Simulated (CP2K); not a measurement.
# Near-edge X-ray absorption of pyridinium by TDDFT

Aim: the absorption lines of gas-phase pyridinium (C K edge), atom by atom, and how they depend on functional, basis and the core-level correction.

Main program and level: CP2K 2026.2; linear-response TDDFT with core-valence separation, all-electron GAPW.

Report form: the programs' logs are mostly left out.

### Step 1. Set-up

Bond lengths: C1–C2 1.392 Å, C2–C3 1.389 Å, C3–N4 1.343 Å, N4–C5 1.343 Å, C1–C6 1.392 Å, C5–C6 1.389 Å, C1–H7 1.090 Å, C2–H8 1.088 Å, C3–H9 1.085 Å, N4–H10 1.021 Å, C5–H11 1.085 Å, C6–H12 1.088 Å. Angles: C1–C2–C3 119.1°, C1–C2–H8 120.3°, C3–C2–H8 120.6°, C2–C1–C6 119.7°, C2–C1–H7 120.2°, C6–C1–H7 120.2°, C2–C3–N4 119.9°, C2–C3–H9 123.1°, N4–C3–H9 117.0°, C3–N4–C5 122.4°, C3–N4–H10 118.8°, C5–N4–H10 118.8°, N4–C5–C6 119.9°, N4–C5–H11 117.0°.

### Step 2. Relaxing the start structure

The start structure is a rough guess, built from the bonding pattern.

The input, run.inp:

```
&GLOBAL
  PROJECT mol
  RUN_TYPE GEO_OPT
  PRINT_LEVEL LOW
  PREFERRED_DIAG_LIBRARY SCALAPACK
&END GLOBAL
&MOTION
  &GEO_OPT
    OPTIMIZER BFGS
    MAX_ITER 60
    MAX_FORCE 6.0E-4
    MAX_DR 6.0E-3
    RMS_DR 3.0E-3
  &END GEO_OPT
&END MOTION
&FORCE_EVAL
  &DFT
    BASIS_SET_FILE_NAME BASIS_MOLOPT_UZH
    POTENTIAL_FILE_NAME POTENTIAL_UZH
    CHARGE 1
    &MGRID
      CUTOFF 320
      REL_CUTOFF 40
    &END MGRID
    &POISSON
      PERIODIC NONE
      PSOLVER WAVELET
    &END POISSON
    &SCF
      EPS_SCF 1.0E-6
      MAX_SCF 60
    &END SCF
    &XC
      &XC_FUNCTIONAL PBE
      &END XC_FUNCTIONAL
    &END XC
  &END DFT
  &SUBSYS
    &CELL
      ABC 12 12 12
      PERIODIC NONE
    &END CELL
    &TOPOLOGY
      &CENTER_COORDINATES
      &END CENTER_COORDINATES
    &END TOPOLOGY
    &COORD
      C     1.391200   -0.008200    0.029600
      C     0.699100    1.199100    0.020900
      C    -0.689400    1.181200   -0.008800
      N    -1.343200    0.007900   -0.028600
      C    -0.703000   -1.173000   -0.020800
      C     0.685200   -1.207200    0.008600
      H     2.480900   -0.014600    0.052800
      H     1.240200    2.142900    0.037100
      H    -1.294100    2.081900   -0.017300
      H    -2.364000    0.013900   -0.050400
      H    -1.318100   -2.066500   -0.038400
      H     1.215300   -2.157400    0.015200
    &END COORD
    &KIND C
      BASIS_SET TZV2P-MOLOPT-PBE-GTH-q4
      POTENTIAL GTH-PBE-q4
    &END KIND
    &KIND N
      BASIS_SET TZV2P-MOLOPT-PBE-GTH-q5
      POTENTIAL GTH-PBE-q5
    &END KIND
    &KIND H
      BASIS_SET TZV2P-MOLOPT-PBE-GTH-q1
      POTENTIAL GTH-PBE-q1
    &END KIND
  &END SUBSYS
&END FORCE_EVAL
```

Launch:

```console
$ OMP_NUM_THREADS=4 cp2k.psmp -i run.inp -o run.out
```

The job ended after 1.9 min (4 threads of Arm Neoverse V1, shared host; peak memory 1.1 GiB; 3.9 min of CPU time).

The optimisation converged. Bond lengths (Å): C1–C2 1.400, C1–C6 1.400, C2–C3 1.386, C3–N4 1.355, N4–C5 1.356, C5–C6 1.386, C–H 1.088 to 1.090, N–H 1.022.

### Step 3. C K edge, PBEh(45%), aug-cc-pVDZ

One atom of each bonding pattern is excited: C1 (bonded to 2 C and H), C2 (bonded to 2 C and H), counted 2 times and C3 (bonded to C, N and H), counted 2 times.

The input, run.inp:

```
&GLOBAL
  PROJECT mol
  RUN_TYPE ENERGY
  PRINT_LEVEL LOW
  PREFERRED_DIAG_LIBRARY SCALAPACK
&END GLOBAL
&FORCE_EVAL
  &DFT
    BASIS_SET_FILE_NAME EMSL_BASIS_SETS
    POTENTIAL_FILE_NAME POTENTIAL
    AUTO_BASIS RI_XAS MEDIUM
    CHARGE 1
    &MGRID
      CUTOFF 300
      REL_CUTOFF 50
      NGRIDS 5
    &END MGRID
    &QS
      METHOD GAPW
    &END QS
    &POISSON
      PERIODIC NONE
      PSOLVER WAVELET
    &END POISSON
    &SCF
      SCF_GUESS ATOMIC
      EPS_SCF 1.0E-07
      MAX_SCF 60
    &END SCF
    &XC
      &XC_FUNCTIONAL
        &HYB_GGA_XC_PBEH
          _BETA 0.45
        &END HYB_GGA_XC_PBEH
      &END XC_FUNCTIONAL
      &HF
        FRACTION 0.45
        &MEMORY
          MAX_MEMORY 6000
        &END MEMORY
      &END HF
    &END XC
    &XAS_TDP
      &DONOR_STATES
        DEFINE_EXCITED BY_INDEX
        ATOM_LIST 1 2 3
        STATE_TYPES 1s 1s 1s
        N_SEARCH 6
        LOCALIZE
      &END DONOR_STATES
      TAMM_DANCOFF T
      N_EXCITED 30
      GRID C 150 200
      &KERNEL
        RI_REGION 3
        &XC_FUNCTIONAL
          &HYB_GGA_XC_PBEH
            _BETA 0.45
          &END HYB_GGA_XC_PBEH
        &END XC_FUNCTIONAL
        &EXACT_EXCHANGE
          FRACTION 0.45
        &END EXACT_EXCHANGE
      &END KERNEL
    &END XAS_TDP
    &LOCALIZE
    &END LOCALIZE
  &END DFT
  &SUBSYS
    &CELL
      ABC 13 13 13
      PERIODIC NONE
    &END CELL
    &TOPOLOGY
      &CENTER_COORDINATES
      &END CENTER_COORDINATES
    &END TOPOLOGY
    &COORD
      C     1.394019   -0.009660    0.031040
      C     0.702750    1.207482    0.022468
      C    -0.682577    1.198586   -0.010901
      N    -1.332837    0.010125   -0.034463
      C    -0.698198   -1.188615   -0.023437
      C     0.686658   -1.217491    0.009654
      H     2.483234   -0.016759    0.056349
      H     1.228668    2.159580    0.040802
      H    -1.300292    2.093701   -0.017249
      H    -2.354727    0.015599   -0.053684
      H    -1.327083   -2.075993   -0.038830
      H     1.200386   -2.176556    0.018251
    &END COORD
    &KIND C
      BASIS_SET aug-cc-pVDZ
      POTENTIAL ALL
    &END KIND
    &KIND N
      BASIS_SET aug-cc-pVDZ
      POTENTIAL ALL
    &END KIND
    &KIND H
      BASIS_SET aug-cc-pVDZ
      POTENTIAL ALL
    &END KIND
  &END SUBSYS
&END FORCE_EVAL
```

The job ended after 55 s (4 threads; peak memory 2.2 GiB; 2.7 min of CPU time).

192 basis functions. The leading line of an atom is its first one with 35 % of the strongest within 2.5 eV of its lowest line over the strength cut. The first lines with a strength over 0.0015, states within 0.01 eV together:

```csv
atom,energy (eV),states,"strength, one atom"
C1 (bonded to 2 C and H),280.54,1,0.0574
,286.28,1,0.0109
,287.11,1,0.0097
,287.45,1,0.0140
,288.18,1,0.0020
,288.29,1,0.0031
,289.47,1,0.0033
"C2 (bonded to 2 C and H), 2 alike",281.33,1,0.0511
,282.13,1,0.0025
,285.79,1,0.0102
,286.70,1,0.0089
,287.24,1,0.0118
,287.76,1,0.0023
,288.90,1,0.0028
"C3 (bonded to C, N and H), 2 alike",281.66,1,0.0580
,284.43,1,0.0030
,286.59,1,0.0166
,288.06,1,0.0076
,288.79,1,0.0125
,288.96,1,0.0033
,288.99,1,0.0021
```

On this uncorrected scale the thresholds (GW2X ionisation energy less its shift, from the run below) lie at C1 292.2, C2 291.8 and C3 293.3 eV; lines above them are discretised continuum.

Broadened with Gaussians of full width 0.5 eV, alike atoms added (oscillator strength per eV; rows of zeros left out):

```csv
E (eV),sum,C1,C2,C3
280.00,0.005,0.005,0.000,0.000
280.25,0.044,0.044,0.000,0.000
280.50,0.106,0.106,0.000,0.000
280.75,0.069,0.065,0.005,0.000
281.00,0.070,0.010,0.058,0.002
281.25,0.213,0.000,0.178,0.034
281.50,0.304,0.000,0.139,0.164
281.75,0.227,0.000,0.029,0.198
282.00,0.070,0.000,0.009,0.060
282.25,0.013,0.000,0.008,0.005
282.50,0.002,0.000,0.002,0.000
284.00,0.001,0.000,0.000,0.001
284.25,0.008,0.000,0.000,0.008
284.50,0.011,0.000,0.000,0.011
284.75,0.004,0.000,0.000,0.004
285.25,0.002,0.000,0.002,0.000
285.50,0.015,0.000,0.015,0.000
285.75,0.038,0.001,0.037,0.000
286.00,0.033,0.009,0.023,0.001
286.25,0.045,0.020,0.007,0.017
286.50,0.090,0.012,0.021,0.057
286.75,0.089,0.006,0.036,0.047
287.00,0.067,0.019,0.039,0.010
287.25,0.082,0.032,0.050,0.001
287.50,0.059,0.030,0.029,0.001
287.75,0.035,0.012,0.014,0.010
288.00,0.041,0.006,0.007,0.028
288.25,0.034,0.009,0.002,0.023
288.50,0.035,0.005,0.003,0.027
288.75,0.081,0.001,0.018,0.062
289.00,0.102,0.001,0.034,0.068
289.25,0.084,0.009,0.033,0.042
289.50,0.084,0.023,0.047,0.013
289.75,0.090,0.030,0.056,0.003
290.00,0.092,0.035,0.038,0.019
290.25,0.126,0.028,0.037,0.061
290.50,0.126,0.015,0.041,0.071
290.75,0.122,0.010,0.057,0.056
291.00,0.126,0.020,0.073,0.034
291.25,0.095,0.038,0.034,0.024
291.50,0.065,0.028,0.008,0.028
291.75,0.035,0.008,0.002,0.025
```

### Step 4. GW2X correction, C K edge

Changed: GW2X switched on. The orbitals of the earlier run with this functional and basis are copied in, so most of the SCF is skipped.

Edit run.inp of step 3 so:

```diff
@@ -25,3 +25,3 @@
     &SCF
-      SCF_GUESS ATOMIC
+      SCF_GUESS RESTART
       EPS_SCF 1.0E-07
@@ -64,2 +64,4 @@
       &END KERNEL
+      &GW2X
+      &END GW2X
     &END XAS_TDP
```

Elapsed: 23 s, on 4 threads; peak memory 2.2 GiB; 69 s of CPU time.

The closing ENERGY line (-247.083 Ha) differs from the SCF total energy (-248.409 Ha); it is printed after the GW2X step and isn't used here.

Against PBEh(45%) in aug-cc-pVDZ, the leading lines move by +6.02 eV (C1, to 286.56), +6.00 eV (C2, to 287.33) and +5.92 eV (C3, to 287.58).

```
atom  GW2X shift (eV)  core ionisation energy (eV)  leading line (eV)  term value (eV)
  C1             6.02                       298.24             286.56            11.68
  C2             6.00                       297.84             287.33            10.51
  C3             5.92                       299.21             287.58            11.63
```

### Step 5. Another functional, C K edge

Changed: functional from PBEh(45%) to PBE0.

Edit run.inp of step 3 so:

```diff
@@ -32,3 +32,2 @@
         &HYB_GGA_XC_PBEH
-          _BETA 0.45
         &END HYB_GGA_XC_PBEH
@@ -36,3 +35,3 @@
       &HF
-        FRACTION 0.45
+        FRACTION 0.25
         &MEMORY
@@ -57,3 +56,2 @@
           &HYB_GGA_XC_PBEH
-            _BETA 0.45
           &END HYB_GGA_XC_PBEH
@@ -61,3 +59,3 @@
         &EXACT_EXCHANGE
-          FRACTION 0.45
+          FRACTION 0.25
         &END EXACT_EXCHANGE
```

Run time: 54 s. Hardware: 4 threads; peak memory 2.2 GiB; 2.6 min of CPU time.

Against PBEh(45%) in aug-cc-pVDZ, the leading lines move by -5.50 eV (C1, to 275.04), -5.89 eV (C2, to 275.44) and -5.48 eV (C3, to 276.18); the strength of C1's goes from 0.0574 to 0.0431. The next line of C1 over the strength cut lies 5.23 eV higher, against 5.74.

### Step 6. GW2X on another functional, C K edge

Changed: functional from PBEh(45%) to PBE0 and GW2X switched on. The orbitals of the earlier run with this functional and basis are copied in, so most of the SCF is skipped.

Edit run.inp of step 3 so:

```diff
@@ -25,3 +25,3 @@
     &SCF
-      SCF_GUESS ATOMIC
+      SCF_GUESS RESTART
       EPS_SCF 1.0E-07
@@ -32,3 +32,2 @@
         &HYB_GGA_XC_PBEH
-          _BETA 0.45
         &END HYB_GGA_XC_PBEH
@@ -36,3 +35,3 @@
       &HF
-        FRACTION 0.45
+        FRACTION 0.25
         &MEMORY
@@ -57,3 +56,2 @@
           &HYB_GGA_XC_PBEH
-            _BETA 0.45
           &END HYB_GGA_XC_PBEH
@@ -61,5 +59,7 @@
         &EXACT_EXCHANGE
-          FRACTION 0.45
+          FRACTION 0.25
         &END EXACT_EXCHANGE
       &END KERNEL
+      &GW2X
+      &END GW2X
     &END XAS_TDP
```

Run time: 23 s. Hardware: 4 threads; peak memory 2.2 GiB; 68 s of CPU time.

The closing ENERGY line (-247.072 Ha) differs from the SCF total energy (-248.386 Ha); it is printed after the GW2X step and isn't used here.

Against PBEh(45%) in aug-cc-pVDZ, the leading lines move by +7.77 eV (C1, to 288.31), +7.37 eV (C2, to 288.70) and +7.66 eV (C3, to 289.32). The next line of C1 over the strength cut lies 5.23 eV higher, against 5.74.

```
atom  GW2X shift (eV)  core ionisation energy (eV)  leading line (eV)  term value (eV)
  C1            13.27                       298.04             288.31             9.73
  C2            13.26                       297.73             288.70             9.03
  C3            13.14                       298.96             289.32             9.64
```

### Step 7. Another basis, C K edge

Changed: basis from aug-cc-pVDZ to 6-31G*.

Edit run.inp of step 3 so:

```diff
@@ -92,3 +92,3 @@
     &KIND C
-      BASIS_SET aug-cc-pVDZ
+      BASIS_SET 6-31G*
       POTENTIAL ALL
@@ -96,3 +96,3 @@
     &KIND N
-      BASIS_SET aug-cc-pVDZ
+      BASIS_SET 6-31G*
       POTENTIAL ALL
@@ -100,3 +100,3 @@
     &KIND H
-      BASIS_SET aug-cc-pVDZ
+      BASIS_SET 6-31G*
       POTENTIAL ALL
```

Elapsed: 31 s, on 4 threads; peak memory 1.4 GiB; 66 s of CPU time.

Against PBEh(45%) in aug-cc-pVDZ, the leading lines move by -0.03 eV (C1, to 280.51), 0.00 eV (C2, to 281.33) and -0.02 eV (C3, to 281.64). The next line of C1 over the strength cut lies 6.40 eV higher, against 5.74.

```csv
atom,energy (eV),states,"strength, one atom"
C1 (bonded to 2 C and H),280.51,1,0.0567
,286.91,1,0.0171
,287.59,1,0.0132
,288.24,1,0.0158
"C2 (bonded to 2 C and H), 2 alike",281.33,1,0.0507
,282.13,1,0.0025
,286.40,1,0.0159
,287.51,1,0.0104
"C3 (bonded to C, N and H), 2 alike",281.64,1,0.0575
,284.47,1,0.0031
,287.12,1,0.0238
,288.82,1,0.0179
```

### Step 8. The C K edge level by level

```
           level  exact exchange (%)  C1 (eV)  C2 (eV)  C3 (eV)
            PBE0                  25   275.04   275.44   276.18
       PBEh(45%)                  45   280.54   281.33   281.66
     PBE0 + GW2X                  25   288.31   288.70   289.32
PBEh(45%) + GW2X                  45   286.56   287.33   287.58
```

Leading lines.

### Step 9. Outcome

| Item | Value |
| --- | --- |
| C 1s ionisation energy, PBEh(45%) + GW2X | C1 298.24, C2 297.84 and C3 299.21 eV |
| C K edge, leading lines, PBEh(45%) + GW2X | C1 286.56 eV, C2 287.33 eV and C3 287.58 eV |

With GW2X the ionisation energy of C1 follows the functional less (298.04 and 298.24 eV) than the term value does (9.73 and 11.68 eV). At the C K edge the leading line of C1 moves from 275.0 eV (PBE0) to 280.5 eV (PBEh(45%)); with GW2X it lies at 288.3 eV (PBE0) and 286.6 eV (PBEh(45%)). At PBEh(45%) + GW2X the leading lines run from C1 (bonded to 2 C and H) to C3 (bonded to C, N and H) over 1.02 eV. Lines are vertical, at one geometry, with no vibrational structure. GW2X ionisation energies and lines can be off by 1 to 2 eV either way, and a good line position may hide errors that cancel. These values hold no scalar relativity, about 0.1 eV for C 1s. Rydberg lines, and the discretised continuum above threshold, depend on the basis and the box. The ion (charge +1) is isolated, with no counter-ion or solvent.

[Logs are printed without paths, hosts, clocks, repeated set-up lines and the standing remarks that a program may print on its own settings, such as how far it seeks lower states.]

[Hosts, paths, dates, database ids (printed as entryN), source tags and the programs' standing remarks are cut or masked in the printed files.]
